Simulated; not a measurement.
**Ru(0001) / 5.0 Å / 7 layers Pt(111) / 4.5 Å / Ru(0001) under bias**

Wanted: I(V), the biased transmission and the potential profile of Ru(0001) / 5.0 Å / 7 layers Pt(111) / 4.5 Å / Ru(0001).

Program: an electronic-structure code. Level of theory: plane-wave DFT, PBE, PAW files; density and current solved under bias between two reservoirs (Landauer), atoms on ideal sites. Results are calculated unless marked as measured.

### 1. Starting point

The cell holds 31 atoms: 24 Ru and 7 Pt. Cell: a = 2.706 Å, b = 2.706 Å, c = 84.871 Å, α = 90.0°, β = 90.0°, γ = 120.0°. It derives from Ru and Pt. Regions: left lead, 12 atoms (12 Ru); right lead, 12 atoms (12 Ru); film, 7 atoms (7 Pt). Vacuum lies along c.

### 2. With a voltage probe of 25 meV

The density is solved on a 8×8 mesh with one point along the slab's normal, since vacuum closes the cell; the transmission takes a finer 16×16 mesh, because tunnelling weighs small parts of the zone. The current is taken at 300 K, and the energy step of 0.036 eV resolves that Fermi function; the density is filled with the wider smearing of 0.1 eV, which the coarser mesh needs. The outer part of each lead acts as a reservoir. The middle film gets a voltage probe: a level width of 0.025 eV and a Fermi level of its own, at which no net current enters it.

Input file input.yaml:

```yaml
crystal:
  lattice:
    - [2.7058, 0.0, 0.0]
    - [-1.3529, 2.3432915376, 0.0]
    - [0.0, 0.0, 84.8709524384]
  atoms:
    - { symbol: Ru, position: [0.3333333333, 0.6666666667, 0.0824781601] }
    - { symbol: Ru, position: [0.6666666667, 0.3333333333, 0.1077041053] }
    - { symbol: Ru, position: [0.3333333333, 0.6666666667, 0.1329300506] }
    - { symbol: Ru, position: [0.6666666667, 0.3333333333, 0.1581559958] }
    - { symbol: Ru, position: [0.3333333333, 0.6666666667, 0.1833819411] }
    - { symbol: Ru, position: [0.6666666667, 0.3333333333, 0.2086078863] }
    - { symbol: Ru, position: [0.3333333333, 0.6666666667, 0.2338338316] }
    - { symbol: Ru, position: [0.6666666667, 0.3333333333, 0.2590597769] }
    - { symbol: Ru, position: [0.3333333333, 0.6666666667, 0.2842857221] }
    - { symbol: Ru, position: [0.6666666667, 0.3333333333, 0.3095116674] }
    - { symbol: Ru, position: [0.3333333333, 0.6666666667, 0.3347376126] }
    - { symbol: Ru, position: [0.6666666667, 0.3333333333, 0.3599635579] }
    - { symbol: Pt, position: [0.0, 0.0, 0.4188765293] }
    - { symbol: Pt, position: [0.3333333333, 0.6666666667, 0.4468995691] }
    - { symbol: Pt, position: [0.6666666667, 0.3333333333, 0.4749226088] }
    - { symbol: Pt, position: [0.0, 0.0, 0.5029456486] }
    - { symbol: Pt, position: [0.3333333333, 0.6666666667, 0.5309686883] }
    - { symbol: Pt, position: [0.6666666667, 0.3333333333, 0.5589917281] }
    - { symbol: Pt, position: [0.0, 0.0, 0.5870147678] }
    - { symbol: Ru, position: [0.6666666667, 0.3333333333, 0.6400364421] }
    - { symbol: Ru, position: [0.3333333333, 0.6666666667, 0.6652623874] }
    - { symbol: Ru, position: [0.6666666667, 0.3333333333, 0.6904883326] }
    - { symbol: Ru, position: [0.3333333333, 0.6666666667, 0.7157142779] }
    - { symbol: Ru, position: [0.6666666667, 0.3333333333, 0.7409402231] }
    - { symbol: Ru, position: [0.3333333333, 0.6666666667, 0.7661661684] }
    - { symbol: Ru, position: [0.6666666667, 0.3333333333, 0.7913921137] }
    - { symbol: Ru, position: [0.3333333333, 0.6666666667, 0.8166180589] }
    - { symbol: Ru, position: [0.6666666667, 0.3333333333, 0.8418440042] }
    - { symbol: Ru, position: [0.3333333333, 0.6666666667, 0.8670699494] }
    - { symbol: Ru, position: [0.6666666667, 0.3333333333, 0.8922958947] }
    - { symbol: Ru, position: [0.3333333333, 0.6666666667, 0.9175218399] }
kpoints:
  mp_grid: { grid: [8, 8, 1] }
hamiltonian:
  xc: pbe
scf:
  occupations: { method: fermi_dirac, width: 0.1 }
  max_iter: 80
output:
  current_voltage:
    leads: [[5, 7], [24, 26]]
    bias: [0.5]
    kmesh: [16, 16]
    de: 0.036
    electrode_ends: [11, 19]
    voltage_probe: { sites: [12, 18], broadening: 0.025 }
  write_potential: true
  write_density: true
  volumetric_format: npy
```

The run is started by

```bash
$ dft run input.yaml --threads 4 --pin off --max-ram 15360MiB --backend cpu --events-out ev --progress --plain --runs-dir out
```

Numbers of over 12 decimals in the logs are rounded to 6 here.

The log of the run:

```text
Engine: dft, aarch64-unknown-linux-gnu
Pseudopotentials: kind: paw
Pseudopotential: Ru, paw, valence charge 16, recommended cutoff 420 eV (normal), Ru.paw
Pseudopotential: Pt, paw, valence charge 18, recommended cutoff 420 eV (normal), Pt.paw
Functional definition: PBE
  parameter kappa = 0.804
  parameter beta = 0.066725
  exchange = pbe_x(kappa = kappa, mu = beta*pi^2/3)
  correlation = pbe_c(beta = beta)
Crystal: 31 atoms, lattice volume = 538.122 Å³
Basis set: ecut = 420 eV, 10657 PW (Γ)
Bands: 306, of which v1, the nominal top of the filled ones, is band 255 counted from 1 (254 counted from 0)
Symmetry: 6 space group operations
Space group: P3m1 (ITA 156), of the structure as read, at distance tolerance 8.1e-5 Å
k-points: 10 of 64 (time reversal used)
Non-local potential: Ru, projectors of the file, l = 0: 3, l = 1: 2, l = 2: 2, l = 3: 1
Non-local potential: Pt, projectors of the file, l = 0: 3, l = 1: 2, l = 2: 2, l = 3: 1
PAW form: soft (Blöchl's): semilocal exchange-correlation on the pseudo side does not see the compensation charge
PAW one-centre angular grid: Ru, 590 points (default); XC on 64 Gauss nodes
PAW one-centre angular grid: Pt, 590 points (default); XC on 64 Gauss nodes
Initial density: superposition of atomic densities (neutral atoms: chi_scale 0, normalization atom), corrected by the library's trained network
Initial wavefunctions: pseudopotential atomic-orbital guess
Functional: x = pbe(κ = 0.804, μ = 0.219515), c = pbe(β = 0.066725)
SCF iter   1: F=—  HF=-228745.596915 eV  |F-HF|=—  |Δ(HF+E_count)|=         —  Δρ=2.88e-2  dr2=1.04e3  ethr=1.77e-3  ⟨swp⟩=6.6  Hψ=10773  notcnv=0  defer=25
preconditioner: auto → LDOS  [metal: Δε(μ)=0.011 eV  Ē_g=5.366 eV  σ=0.100 eV  W_gap=0.03  n_scr=126 (ndim 8)  ℏωp=25.9 eV  f_vac=0.170  D(μ)=32.58/eV (n_scr^D=406)  β→1.0]
SCF iter   2: F=—  HF=-228744.778229 eV  |F-HF|=—  |Δ(HF+E_count)|=   8.19e-1  Δρ=1.16e-2  dr2=9.24e1  ethr=1.77e-3  ⟨swp⟩=1.4  Hψ=3532  notcnv=0  defer=37
SCF iter   3: F=—  HF=-228744.699138 eV  |F-HF|=—  |Δ(HF+E_count)|=   7.91e-2  Δρ=1.92e-3  dr2=3.00e-1  ethr=1.77e-3  ⟨swp⟩=1.4  Hψ=3054  notcnv=0  defer=37
SCF iter   4: F=—  HF=-228744.695695 eV  |F-HF|=—  |Δ(HF+E_count)|=   3.44e-3  Δρ=4.47e-4  dr2=2.10e-2  ethr=5.87e-5  ⟨swp⟩=1.5  Hψ=3712  notcnv=0  defer=47
SCF iter   5: F=—  HF=-228744.696113 eV  |F-HF|=—  |Δ(HF+E_count)|=   4.18e-4  Δρ=1.76e-4  dr2=7.50e-4  ethr=4.11e-6  ⟨swp⟩=1.8  Hψ=3538  notcnv=0  defer=47
SCF iter   6: F=—  HF=-228744.696228 eV  |F-HF|=—  |Δ(HF+E_count)|=   1.15e-4  Δρ=7.12e-5  dr2=1.66e-4  ethr=1.47e-7  ⟨swp⟩=2.5  Hψ=5199  notcnv=0  defer=47
SCF iter   7: F=—  HF=-228744.696256 eV  |F-HF|=—  |Δ(HF+E_count)|=   2.76e-5  Δρ=3.55e-5  dr2=2.63e-5  ethr=3.26e-8  ⟨swp⟩=2.1  Hψ=4469  notcnv=0  defer=47
SCF iter   8: F=—  HF=-228744.697938 eV  |F-HF|=—  |Δ(HF+E_count)|=   1.68e-3  Δρ=1.30e-5  dr2=8.50e-6  ethr=5.15e-9  ⟨swp⟩=2.8  Hψ=4937  notcnv=0  defer=45
SCF iter   9: F=—  HF=-228744.697938 eV  |F-HF|=—  |Δ(HF+E_count)|=   2.81e-8  Δρ=4.94e-6  dr2=8.39e-7  ethr=1.67e-9  ⟨swp⟩=1.9  Hψ=4166  notcnv=0  defer=45
SCF iter  10: F=—  HF=-228744.697938 eV  |F-HF|=—  |Δ(HF+E_count)|=   4.43e-8  Δρ=1.70e-6  dr2=1.51e-7  ethr=1.96e-11  ⟨swp⟩=8.8  Hψ=8758  notcnv=0
SCF iter  11: F=-228744.697938 eV  HF=-228744.697938 eV  |F-HF|=3.06e-8  |Δ(HF+E_count)|=  4.95e-10  Δρ=7.76e-7  dr2=3.15e-8  ethr=1.96e-11  ⟨swp⟩=2.0  Hψ=5365  notcnv=0
SCF 1 converged in 11 iterations: F = -228744.697938 eV  dr2 = 3.15e-8
  greatest PAW one-centre occupation: 1.000 electrons in one spin orbital (limit 2), on the Pt atom at site 14 (counted from 0), in its partial waves of l = 0
bias +0 V, iteration  1: dr2 4.14e-1 eV, mean Fermi level 17.8079 eV
bias +0 V, iteration  2: dr2 3.53e-2 eV, mean Fermi level 17.8088 eV
bias +0 V, iteration  3: dr2 3.75e-3 eV, mean Fermi level 17.8088 eV
bias +0 V, iteration  4: dr2 4.92e-4 eV, mean Fermi level 17.8103 eV
bias +0 V, iteration  5: dr2 1.05e-5 eV, mean Fermi level 17.8107 eV
bias +0 V, iteration  6: dr2 1.51e-6 eV, mean Fermi level 17.8108 eV
bias +0 V, iteration  7: dr2 4.98e-7 eV, mean Fermi level 17.8108 eV
bias +0 V, iteration  8: dr2 5.30e-8 eV, mean Fermi level 17.8108 eV
transmission: 228 of 2280 steps passed
transmission: 456 of 2280 steps passed
[...]
transmission: 2280 of 2280 steps passed
bias +0.5 V, iteration  1: dr2 1.14e3 eV, mean Fermi level 17.8700 eV
bias +0.5 V, iteration  2: dr2 1.98e2 eV, mean Fermi level 17.8497 eV
bias +0.5 V, iteration  3: dr2 2.26e0 eV, mean Fermi level 17.8385 eV
bias +0.5 V, iteration  4: dr2 9.87e-2 eV, mean Fermi level 17.8366 eV
bias +0.5 V, iteration  5: dr2 5.15e-3 eV, mean Fermi level 17.8373 eV
bias +0.5 V, iteration  6: dr2 3.06e-4 eV, mean Fermi level 17.8373 eV
bias +0.5 V, iteration  7: dr2 7.73e-5 eV, mean Fermi level 17.8374 eV
bias +0.5 V, iteration  8: dr2 4.60e-6 eV, mean Fermi level 17.8374 eV
bias +0.5 V, iteration  9: dr2 7.03e-7 eV, mean Fermi level 17.8374 eV
bias +0.5 V, iteration 10: dr2 1.29e-7 eV, mean Fermi level 17.8374 eV
bias +0.5 V, iteration 11: dr2 8.61e-9 eV, mean Fermi level 17.8374 eV
transmission: 231 of 2310 steps passed
transmission: 462 of 2310 steps passed
[...]
transmission: 2310 of 2310 steps passed
bias +0.5 V, iteration  1: dr2 3.50e1 eV, mean Fermi level 17.8096 eV
bias +0.5 V, iteration  2: dr2 2.12e0 eV, mean Fermi level 17.8185 eV
bias +0.5 V, iteration  3: dr2 1.06e-1 eV, mean Fermi level 17.8213 eV
bias +0.5 V, iteration  4: dr2 5.57e-3 eV, mean Fermi level 17.8215 eV
bias +0.5 V, iteration  5: dr2 1.03e-4 eV, mean Fermi level 17.8216 eV
bias +0.5 V, iteration  6: dr2 4.72e-5 eV, mean Fermi level 17.8211 eV
bias +0.5 V, iteration  7: dr2 2.55e-6 eV, mean Fermi level 17.8213 eV
bias +0.5 V, iteration  8: dr2 4.95e-7 eV, mean Fermi level 17.8213 eV
bias +0.5 V, iteration  9: dr2 7.15e-8 eV, mean Fermi level 17.8213 eV
transmission: 231 of 2310 steps passed
transmission: 462 of 2310 steps passed
[...]
transmission: 2310 of 2310 steps passed
bias +0.5 V, iteration  1: dr2 1.63e1 eV, mean Fermi level 17.8377 eV
bias +0.5 V, iteration  2: dr2 9.30e-1 eV, mean Fermi level 17.8324 eV
bias +0.5 V, iteration  3: dr2 1.36e-1 eV, mean Fermi level 17.8313 eV
bias +0.5 V, iteration  4: dr2 9.68e-3 eV, mean Fermi level 17.8306 eV
bias +0.5 V, iteration  5: dr2 1.40e-4 eV, mean Fermi level 17.8304 eV
bias +0.5 V, iteration  6: dr2 2.59e-5 eV, mean Fermi level 17.8303 eV
bias +0.5 V, iteration  7: dr2 1.46e-5 eV, mean Fermi level 17.8304 eV
bias +0.5 V, iteration  8: dr2 1.32e-6 eV, mean Fermi level 17.8305 eV
bias +0.5 V, iteration  9: dr2 1.46e-7 eV, mean Fermi level 17.8305 eV
bias +0.5 V, iteration 10: dr2 8.19e-9 eV, mean Fermi level 17.8305 eV
transmission: 231 of 2310 steps passed
transmission: 462 of 2310 steps passed
[...]
transmission: 2310 of 2310 steps passed
WARN: The output density's exchange-correlation potential varies sharply where the density is thin. Do not read a vacuum level from v_tot or v_xc, or from such a field of the output density. On a cell that repeats whose density bears no net charge and no dipole along the vacuum's axis use v_es (v_loc + v_h of the components); under efield.dipole_correction with no amplitude use v_es + v_field, which holds any externa [...]
SCF converged after 11 iterations
Free energy (F): -228744.697938 eV
Harris-Foulkes:  -228744.697938 eV  (|F-HF|=3.06e-8)
Internal energy: -228743.566680 eV  (E = F + TS)
E sigma→0 (E₀):  -228744.132309 eV
Entropy (-TS):   -1.131258 eV (-36.492 meV/atom)
Fermi energy:    17.802875 eV
--- Per-component energies (eV) ---
  E_band       = -5013.003151
  E_kinetic    = 16801.887175
  E_local      = -812214.869469  (includes V_loc(G=0)·N_el)
  E_nonlocal   = 9635.057683
  E_hartree    = 397980.969852
  E_xc         = -6401.768242
  E_vxc        = -7855.827409  (∫ρ·V_xc dr)
  E_paw        = -149236.641786  (= ΣΔE_a)
  E_vpaw       = -7341.276907  (= ΣTr[D̂ρ^β])
  E_aug_tail   = -0.003314  (compensation charges beyond the density's cutoff)
  E_ewald      = 314691.801421
  E_smearing   = -1.131258  (= −TS)
  E_closure    = 0.000000  (closes the sum)
  Σ components = -228744.697938   (vs F -228744.697938, Δ=0.00e0)
--- Band table (eV; the first three rows and the last of 10) ---
  k-point 0: bands = [... 251 lower, 16.8029, 16.8029, 16.8037, 16.8037, 16.9449, 16.9449, 17.1385, 17.1385, ... 47 higher]
  k-point 1: bands = [... 251 lower, 16.4393, 16.4403, 16.5657, 16.6958, 16.6968, 16.7230, 16.8011, 16.8099, ... 47 higher]
  k-point 2: bands = [... 251 lower, 17.0867, 17.0871, 17.1360, 17.1805, 17.1968, 17.2270, 17.2359, 17.2824, ... 47 higher]
  k-point 9: bands = [... 251 lower, 18.4643, 18.4658, 18.4782, 18.4797, 18.7240, 18.7243, 18.7594, 18.7599, ... 47 higher]
--- Current–voltage curve ---
  leads      : [5, 7] from 7.00 to 30.55 and [24, 26] from 54.32 to 77.87 Å, reservoirs outside 21.99 and 62.88
  electrodes : end at 30.55 and 54.32 Å
  density    : 330 bands, filled at a thermal energy of 1.000e-1 eV; current at 300 K
  bias (V)   current (A)   every other point   every other energy   edges, levels   drop (V)   electrons moved   misfit (meV)   iterations
        +0      0.0000e0            0.0000e0             0.0000e0        0.0000e0     +0.000            0.00e0           59.5   8
      +0.5     1.3116e-6           9.2931e-7            1.3358e-6       1.1406e-7     +0.485           4.96e-3           58.1   30
  At 0 V the conductance is 2.3058e-6 S, 3.6366e13 S/m².
```

Elapsed: 21 min, on 4 threads of Arm Neoverse V1, shared host; peak memory 4.2 GiB.

This step gave:

```yaml
free_energy: -228744.6979 eV
energy_at_zero_smearing: -228744.1323 eV
fermi_energy: 17.80 eV
conductance_at_0_v: 3.64e13 S/m²
conductance_at_0_v_per_cell: 0.02976 G₀
current_at_0p5_v: 1.31e-6 A
voltage_drop_at_0p5_v: 0.4847 V
cell_area: 6.340 Å²
i_v_at_the_lowest_positive_bias_per_cell: 0.03386 G₀
```

Cell area 6.340 Å². Current through one cell, I against bias:

```tsv
bias (V)	current through one cell, I (μA)
0.000	0
0.500	1.31
```

Curves for up to five of the biases; the window between the two Fermi levels is ±V/2. Table of transmission per spin, zone mean by energy, zero at the mean Fermi level; read off at these points:

```tsv
energy (eV)	0 V	0.5 V
-0.540	-	0.0186
-0.504	-	0.0148
-0.468	-	0.0149
-0.432	-	0.0186
-0.396	-	0.0262
-0.360	-	0.0284
-0.324	-	0.0228
-0.288	0.0304	0.0233
-0.252	0.0382	0.0218
-0.216	0.0449	0.0140
-0.180	0.0454	0.0134
-0.144	0.0389	0.0131
-0.108	0.0327	0.0138
-0.072	0.0270	0.0176
-0.036	0.0155	0.0240
0.000	0.0112	0.0332
0.036	0.0137	0.0312
0.072	0.0213	0.0209
0.108	0.0304	0.0142
0.144	0.0293	0.0112
0.180	0.0224	0.0102
0.216	0.0221	0.0108
0.252	0.0230	0.0132
0.288	0.0174	0.0214
0.324	-	0.0388
0.360	-	0.0383
0.396	-	0.0242
0.432	-	0.0197
0.468	-	0.0185
0.504	-	0.0133
0.540	-	0.0140
```

The open channels of the leads at 0 V, zone mean by energy, zero at the Fermi level:

```tsv
energy (eV)	channels left	channels right
-0.288	1.5	1.5
-0.252	1.5	1.5
-0.216	1.5	1.5
-0.180	1.55	1.55
-0.144	1.45	1.45
-0.108	1.45	1.45
-0.072	1.45	1.45
-0.036	1.48	1.48
0.000	1.48	1.48
0.036	1.31	1.31
0.072	1.31	1.31
0.108	1.34	1.34
0.144	1.29	1.29
0.180	1.34	1.34
0.216	1.48	1.48
0.252	1.48	1.48
0.288	1.48	1.48
```

Hartree potential energy less that at 0 V, planar mean, 0.5 V against z:

```tsv
z (Å)	Hartree potential energy less that at 0 V, planar mean, 0.5 V (eV)
0	0.0186
2	0.116
4	0.211
6	0.272
8	0.270
10	0.270
12	0.269
14	0.269
16	0.267
18	0.266
20	0.264
22	0.264
24	0.263
26	0.262
28	0.262
30	0.261
32	0.231
34	-0.0193
36	-0.0681
38	-0.0709
40	-0.0756
42	-0.0718
44	-0.0754
46	-0.0778
48	-0.0749
50	-0.0716
52	-0.148
54	-0.220
56	-0.218
58	-0.220
60	-0.220
62	-0.221
64	-0.222
66	-0.223
68	-0.226
70	-0.229
72	-0.229
74	-0.230
76	-0.231
78	-0.231
80	-0.209
82	-0.120
84	-0.0237
```

The biased cycles converged, and the potential of a lead differs from one period to the next by at most 59 meV, more than the few hundredths of an eV wanted.

By hand: at 0.5 V the transmission averages 0.0175 per spin between −V/2 and V/2, so I ≈ G0 T V = 7.748×10⁻⁵ S × 0.0175 × 0.5 V = 6.8e-7 A, against 1.3e-6 A from the program's sum. The listed transmission is the coherent part alone; the rest of the current passes by way of the voltage probe.

[end of part 1 of 2]

[Logs are printed without paths, hosts, clocks, repeated set-up lines and the standing remarks that a program may print on its own settings, such as how far it seeks lower states.]

[Hosts, paths, dates, database ids (printed as entryN), source tags and the programs' standing remarks are cut or masked in the printed files.]
